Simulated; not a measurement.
# Localised basis functions on Σ3 (112)[1-10] symmetric tilt boundary in MgSe (144 atoms), part 2 of 2

Aim: test how closely localised support functions follow the reference on Σ3 (112)[1-10] symmetric tilt boundary in MgSe (144 atoms), and at what cost. A setting counts as converged where the r.m.s. difference of forces stays under 1 % of the r.m.s. force.

Kohn-Sham DFT, PBE, PAW (set soft_2, large core), plane waves.

The cell: 72 Mg and 72 Se. The host structure and its lattice constant were typed by rule, without a check against the phase diagram. Sampling is at Γ alone, for a cell whose shortest periodic width is 10 Å.

So far. Step 3 (Support functions low): Forces differ from the reference by 0.22 meV/Å r.m.s., 0.040 % of their size, well within a tolerance of 1 %; the energy by -0.66 meV/atom. It took 2.1 min and 17 cycles; the reference's time can't be set against it, since the two runs asked for unlike analyses. Step 4 (Support functions medium): Forces differ from the reference by 0.22 meV/Å r.m.s., 0.039 % of their size, well within a tolerance of 1 %; the energy by -0.66 meV/atom.

## (6) Support functions medium, radius 3.87 Å

Level of this step: Kohn-Sham DFT, PBE, PAW (set soft_2, large core), localised support functions (medium).

The radius confines each support function; a larger one gives more freedom and more work per atom.

input.yaml reads:

```yaml
crystal:
  lattice:
    - [12.49458, 0.0, 0.0]
    - [0.0, 10.20178, 0.0]
    - [0.0, 0.0, 28.85499]
  atoms:
    [... the 144 atom lines of step 2 ...]
kpoints:
  mp_grid: { grid: [1, 1, 1] }
hamiltonian:
  xc: pbe
  pseudopotentials: { kind: paw, core: large }
scf:
  occupations: { method: fermi_dirac, width: 0.025 }
  eigensolver: { kind: { support_functions: { accuracy: medium, radius: 3.87 } } }
  mixing: { beta: 0.2 }
  max_iter: 150
output:
  forces: true
  eigenvalues: true
```

Started as:

```bash
$ dft run input.yaml --threads 8 --pin off --max-ram 15872MiB --backend cpu --events-out ev --progress --plain --runs-dir out
```

Numbers of over 12 decimals in the logs are rounded to 6 here.

The log of the run:

```text
Warning: scf.eigensolver.kind.support_functions: disabling space-group detection — the functions' gradient is summed over unrotated k-points, so no spatial operation reduces the k-mesh or symmetrises the density; time reversal is kept, so that k and −k are solved as one point where they differ and the mesh holds both, and exact exchange and, on two spinor components, a DFT+U term hold to it where the run has them: [...]
settings of this run that can trade accuracy for cost: scf.eigensolver.kind.support_functions [...]
Engine: dft, aarch64-unknown-linux-gnu
Pseudopotentials: kind: paw
Pseudopotential: Mg, paw, valence charge 10, recommended cutoff 420 eV (normal), Mg.paw
Pseudopotential: Se, paw, valence charge 6, recommended cutoff 420 eV (normal), Se.paw#standard-large-core
[... 5 lines on functional and potentials left out ...]
Error: SCF: the radius of support functions is under 4.18 Å, the least for these sites at the functions' level (scf.eigensolver.kind.support_functions.accuracy). Use scf.eigensolver.kind: auto, or type scf.eigensolver.kind.support_functions.radius at least as long, [...]
```

The job ended after 0.72 s (8 threads of Arm Neoverse V2, shared host; peak memory 0.35 GiB).

The program refuses radii under 4.18 Å for these atoms at this level.

Runs without a result: support functions medium, radius 3.52 Å (error); support functions medium, radius 3.87 Å (error).

## (7) The ladder side by side

Differences are against the plane-wave reference (Kohn-Sham DFT, PBE, PAW (set soft_2, large core), plane waves), whose r.m.s. force component is 0.553 eV/Å. Energies are set beside the reference only for runs with its functional, potentials and electron count. Times are for 8 threads of Arm Neoverse V2, shared host. The reference's time includes the DOS, ELF, the stress and grids, which some other runs skip.

```tsv
run	Δ force, r.m.s. (meV/Å)	share of r.m.s. force (%)	Δ energy (meV/atom)	cycles	time	host memory (GiB)
reference	-	-	-	19	88 s	5.8
support functions low	0.222	0.0401	-0.660	17	2.1 min	5.6
support functions medium	0.218	0.0394	-0.661	18	2.2 min	5.6
```

## (8) What the reference run shows

The comparisons rest on this run, so its electronic structure is set out here.

Neighbours are counted within 2.98 Å (Mg-Se).

Length of the force by element and coordination:

```tsv
element	coordination	atoms	mean length of the force (eV/Å)	spread	least	most
Mg	all	72	0.618	0.493	0.0818	1.92
Mg	2	3	1.45	0.135	1.27	1.60
Mg	3	6	0.802	0.251	0.445	1.18
Mg	4	57	0.471	0.400	0.0818	1.81
Mg	5	6	1.41	0.343	0.927	1.92
Se	all	72	0.777	0.778	0.110	3.17
Se	2	3	1.94	0.0641	1.88	2.03
Se	3	6	1.03	0.180	0.879	1.37
Se	4	57	0.561	0.69	0.110	3.17
Se	5	6	1.99	0.190	1.70	2.26
```

Intrinsic-atomic-orbital charges by element and coordination:

```tsv
element	coordination	atoms	mean charge (e)	spread	least	most
Mg	all	72	1.37	0.0807	1.07	1.42
Mg	2	3	1.08	0.0077	1.07	1.09
Mg	3	6	1.27	0.0664	1.18	1.34
Mg	4	57	1.39	0.0423	1.25	1.41
Mg	5	6	1.41	0.0075	1.40	1.42
Se	all	72	-1.37	0.0698	-1.41	-1.09
Se	2	3	-1.10	0.0097	-1.11	-1.09
Se	3	6	-1.34	0.0225	-1.37	-1.31
Se	4	57	-1.38	0.0401	-1.41	-1.22
Se	5	6	-1.34	0.0402	-1.39	-1.30
```

By region:

```tsv
region	atoms	mean length of the force (eV/Å)	net charge (e)
lower grain	72	0.69	-0.34
upper grain	72	0.705	0.34
```

States in the cell by windows of 1 eV, zero at the Fermi level; the larger projections on atomic orbitals stand beside the total:

```tsv
from (eV)	to (eV)	total	Se p	lower grain	upper grain	Mg s	Se s
-18	-15	0.0	0.0	0.0	0.0	0.0	0.0
-15	-14	7.7	0.2	2.8	4.9	1.5	6.0
-14	-13	26.0	0.2	14.9	11.0	3.8	21.8
-13	-12	92.6	0.6	47.2	45.1	7.9	83.7
-12	-11	17.7	0.4	6.8	10.9	0.9	16.3
-11	-7	0.0	0.0	0.0	0.0	0.0	0.0
-7	-6	3.1	2.4	1.8	1.2	0.5	0.2
-6	-5	20.7	15.7	8.7	11.8	4.0	0.6
-5	-4	92.4	74.5	48.9	42.6	15.1	1.9
-4	-3	89.1	79.6	43.8	43.3	6.1	1.4
-3	-2	137.4	130.6	67.7	66.1	2.4	0.7
-2	-1	64.6	61.2	28.3	34.2	1.0	0.3
-1	0	24.3	19.6	11.6	10.9	2.1	0.8
0	1	12.5	6.0	4.0	5.6	3.2	0.4
1	2	16.6	2.0	5.2	3.4	5.5	1.1
2	3	43.5	3.0	7.5	7.3	10.1	1.7
3	4	82.0	6.5	15.2	14.0	20.1	2.6
4	5	92.2	7.1	13.0	13.7	18.1	1.5
```

The stored curve holds about 576 of the 1152 electrons; the rest, give or take the few that broadening carries across the Fermi level, lie in deeper levels below its range.

The levels nearest the highest filled one (over half full), pooled over k-points and spins:

```tsv
level less the highest filled one (eV)	occupation
-0.240	2
-0.0315	1.94
-0.0297	1.93
-0.0155	1.88
-0.0061	1.84
0	1.79
0.0909	0.375
0.105	0.232
0.205	0.005
0.224	0.002
0.357	0
0.396	0
```

Planar average of the electrostatic potential energy along the normal, with the Fermi level as zero, after a running mean with a triangular window 4 Å wide at its base:

```tsv
height (Å)	potential energy (eV)
0.0	-3.64
0.9	-3.54
1.6	-3.43
2.5	-3.37
3.3	-3.40
4.0	-3.46
4.9	-3.58
5.8	-3.65
6.5	-3.66
7.4	-3.66
8.2	-3.67
9.1	-3.72
9.8	-3.81
10.7	-3.89
11.5	-3.95
12.3	-3.99
13.1	-4.04
14.0	-4.04
14.7	-4.05
15.6	-4.03
16.4	-3.98
17.2	-3.92
18.0	-3.86
18.9	-3.79
19.6	-3.75
20.5	-3.72
21.4	-3.67
22.2	-3.62
22.9	-3.59
23.8	-3.51
24.7	-3.41
25.4	-3.38
26.3	-3.38
27.1	-3.46
27.8	-3.58
28.7	-3.64
```

Electrostatic potential energy in the cb plane at fractional x = 0.000, with atoms of Mg and Se within 0.2 Å of it. With pseudopotentials it is smooth inside the atoms' cores, unlike the true potential.

Ten even steps from '0' (-74 eV) to '9' (9 eV), each cell a mean:
```
99841269999999999999997312799999999999999862
99710038998889999999995000489988899999999987
99720048985468999999996101688754789999999998
99975589971027999999998756898500489999999998
99999999973137999999999999998621589999999962
99999999987778999999999999999877899999999830
89999999999999999999999999999999999999999840
78999999998789999999999999999987899999999985
79999999962137999999999999999622589999999999
89999999840006998888999999998200179988899999
99999999851017987447899999998400279864589999
99999999986578985004899999999855799730168999
89999999999999986215899999999999999841279999
69999999999999998778999999999999999987789999
69999999999999999999999999999999999999999999
89999999999999998778999999999999999987899999
99999999999999984115899999999999999841269999
99988889999999971002799888999999999610038999
99864478999999983004898646899999999720048999
99840058999999998668987102799999999975689999
99852268999999999999997313799999999999999999
99987789999999999999998777899999999999999998
99999999999999999999999989999999999999999975
99988899999999999999999878999999999999999861
```
Columns run along c (16.0 Å, from fractional 0.45 to 1.00 of the cell; values clipped at the 3rd and 97th percentile), rows up along b (10.2 Å). Atoms in or near the plane, at fractional coordinates: Mg at (0.00, 0.00), Mg at (0.50, 0.17), Se at (0.92, 0.25), Mg at (0.92, 0.50), Se at (0.83, 0.58), Mg at (0.83, 0.83), Se at (0.75, 0.92), Mg at (0.75, 0.17), Se at (0.67, 0.26), Mg at (0.67, 0.50), Se at (0.58, 0.59), Mg at (0.58, 0.83), Se at (0.50, 0.92).

ELF in the cb plane at fractional x = 0.000, with atoms of Mg and Se within 0.2 Å of it. It is the smooth field of the valence electrons, not physical close to the nuclei.

Ten even steps from '0' (0.00) to '9' (0.90), each cell a mean:
```
33136788864100000024330478888641000269955898
21112344321000000002210124443210001489600499
55420000000000002455554200000000001589821698
88752000000000025899998410000000001479988996
47974000000000137996588730000000000258888874
03985100000000038960039841000000000025655421
05985100000023217971059851000000243102221002
89974000000143424998799741000001424201100025
87641000000143412788887520000001434101100147
22100000000012101234442100000001111112100258
00000000013666653000000000000136666642101258
00000000137999986200000000001378999863101247
00000000268975798510000000002689747874100124
00000000169810178620000000001798101785200001
00000133149930288620000001331499303886200000
00000433328987898620000003333289878975200000
00000334205888876310000003342157877643100000
00000011001344432000000000110012332221000000
00125666641000000000001356666410000110134200
01368999973000000000003689999741000110333410
02689856886200000000015898568862000110233300
01599400587300000000006994006873000000011111
32289501697300000013312995017973000002456764
24169988986200000033341799789863000025899987
```
Columns run along c (16.0 Å, from fractional 0.00 to 0.55 of the cell), rows up along b (10.2 Å). Atoms in or near the plane, at fractional coordinates: Se at (0.08, 0.08), Mg at (0.08, 0.33), Se at (0.17, 0.41), Mg at (0.17, 0.66), Se at (0.25, 0.75), Mg at (0.25, 0.00), Se at (0.33, 0.08), Mg at (0.33, 0.33), Se at (0.42, 0.42), Mg at (0.42, 0.67), Se at (0.00, 0.75), Mg at (0.50, 0.17), Se at (0.50, 0.92).

Forces differ by site in this geometry: Mg atoms with 5 neighbours bear 1.4 eV/Å on average, against 0.47 eV/Å for those with 4. Mean intrinsic-atomic-orbital charges: Mg +1.37, Se -1.37 e. By these charges the region 'upper grain' has given 0.34 e to 'lower grain'; where the regions aren't neutral units, this includes their ionic charge. Within 0.4 eV of the Fermi level the largest share is Se p (72 % of the projected weight).

## (9) Local order

Bonds and neighbours are counted at the geometry of the runs.

Density 3.36 g/cm³, 25.54 Å³ an atom.

g(r), total and by pair (bins of 0.1 Å):

```tsv
r (Å)	total	Mg-Mg	Mg-Se	Se-Se
2.35	0.00	0.00	0.00	0.00
2.45	0.37	0.00	0.74	0.00
2.55	11.40	0.00	22.80	0.00
2.65	0.45	0.00	0.90	0.00
2.75	0.00	0.00	0.00	0.00
2.85	0.14	0.41	0.00	0.14
2.95	0.98	1.95	0.00	1.97
3.05	0.06	0.00	0.00	0.25
3.15	0.00	0.00	0.00	0.00
3.25	0.00	0.00	0.00	0.00
3.35	0.00	0.00	0.00	0.00
3.45	0.19	0.00	0.37	0.00
3.55	0.09	0.00	0.18	0.00
3.65	0.00	0.00	0.00	0.00
3.75	0.00	0.00	0.00	0.00
3.85	0.00	0.00	0.00	0.00
3.95	0.00	0.00	0.00	0.00
4.05	0.17	0.41	0.00	0.27
4.15	10.50	21.10	0.06	20.90
4.25	1.78	2.72	0.69	3.03
4.35	0.00	0.00	0.00	0.00
4.45	0.38	0.74	0.00	0.79
4.55	0.29	0.60	0.00	0.55
4.65	0.00	0.00	0.00	0.00
4.75	0.02	0.00	0.05	0.00
4.85	6.51	0.00	13.00	0.00
4.95	2.84	0.00	5.68	0.00
5.05	0.35	0.75	0.00	0.66
5.15	0.30	0.56	0.00	0.64
5.25	0.00	0.00	0.00	0.00
5.35	0.02	0.00	0.04	0.00
5.45	0.32	0.00	0.65	0.00
5.55	0.00	0.00	0.00	0.00
5.65	0.21	0.43	0.00	0.43
5.75	0.00	0.00	0.00	0.00
5.85	1.74	3.44	0.03	3.44
5.95	1.16	2.02	0.30	2.02
6.05	0.02	0.00	0.05	0.00
6.15	0.00	0.00	0.00	0.00
6.25	0.00	0.00	0.00	0.00
6.35	1.36	0.00	2.72	0.00
6.45	4.14	0.03	8.27	0.00
6.55	1.04	2.15	0.01	1.97
6.65	0.37	0.64	0.00	0.85
```

Bonds by pair of elements; cutoffs follow the first minimum of g(r), held within bounds set by covalent radii, and pairs that aren't listed don't count as bonded:

```tsv
pair A-B	cutoff (Å)	bonds	mean length (Å)	spread (Å)	shortest (Å)	B about A	A about B
Mg-Se	2.98	282	2.55	0.028	2.48	3.92	3.92
```

How many atoms have how many bonded neighbours:

```tsv
element	mean	2	3	4	5
Mg	3.92	3	6	57	6
Se	3.92	3	6	57	6
```

First main peaks of g(r), for some of the pairs, lie near 4.16 Å (Mg-Mg), 2.55 Å (Mg-Se) and 4.17 Å (Se-Se). By these cutoffs 79 % of Mg atoms have 4 and 79 % of Se atoms have 4 bonded neighbours.

A closer look about Se114, which has 3 bonded neighbours where the commonest count for Se is 4: 8 atoms, nearest first, numbered in the order of the input, with positions taken from that point.

```tsv
atom	x	y	z	distance (Å)	bonds	intrinsic-atomic-orbital charge (e)	Fx	Fy	Fz (eV/Å)
Se114	0.00	0.00	0.00	0.00	3	-1.36	0.05	-0.80	0.47
Mg83	-2.09	-0.78	-1.24	2.55	4	1.40	0.05	0.21	0.36
Mg115	0.00	2.55	-0.02	2.55	4	1.40	-0.06	-0.25	0.26
Mg119	2.07	-0.90	-1.24	2.58	4	1.39	0.01	0.71	0.29
Mg41	-0.03	-2.57	2.38	3.50	2	1.09	0.02	1.39	0.53
Se74	-2.09	-3.35	-1.19	4.12	4	-1.37	-0.04	0.01	0.10
Se90	2.06	-3.40	-1.20	4.16	4	-1.37	-0.18	-0.11	0.09
Se92	4.16	-0.01	0.02	4.16	3	-1.36	-0.18	-0.76	0.49
```

The column of bonds counts only the pairs Mg-Se within 2.98 Å; other neighbours, such as metal atoms beside each other in a compound, aren't counted, and periodic images can show an atom twice.

## (10) Results

| Quantity | Value |
| --- | --- |
| free energy per atom | -2251.9919 eV/atom |
| density | 3.357 g/cm³ |
| pressure | 4.125 GPa |
| r.m.s. force component | 0.5528 eV/Å |
| wall time of the 3 DFT runs | 5.8 min |

Against plane waves at 420 eV, the forces differ by 0.22 meV/Å (0.039 %) with support functions medium. At 144 atoms the fastest of the runs at a preset level, support functions low, takes roughly 1.4 times the time of plane waves (whose run also made extra analyses, so the like-for-like ratio is larger), in 17 SCF cycles against 19. Differences between support functions and plane waves include what basis error the plane-wave run still has.

Counting bands leaves a spacing of only 0.091 eV (at Γ alone), which the smearing bridges: 7 levels are partly filled by over 2 %, so a gap, if any, is small at this level. Forces differ by site in this geometry: Mg atoms with 5 neighbours bear 1.4 eV/Å on average, against 0.47 eV/Å for those with 4. With the cutoffs above, 79 % of Mg atoms have 4 and 79 % of Se atoms have 4 bonded neighbours.

What to keep in mind: The geometry was built by rule, was displaced at random and isn't relaxed at this level: its force components are 0.55 eV/Å r.m.s. The pressure of 4.1 GPa belongs to a cell and atoms that aren't relaxed at this level.

[Logs are printed without paths, hosts, clocks, repeated set-up lines and the standing remarks that a program may print on its own settings, such as how far it seeks lower states.]

[Hosts, paths, dates, database ids (printed as entryN), source tags and the programs' standing remarks are cut or masked in the printed files.]
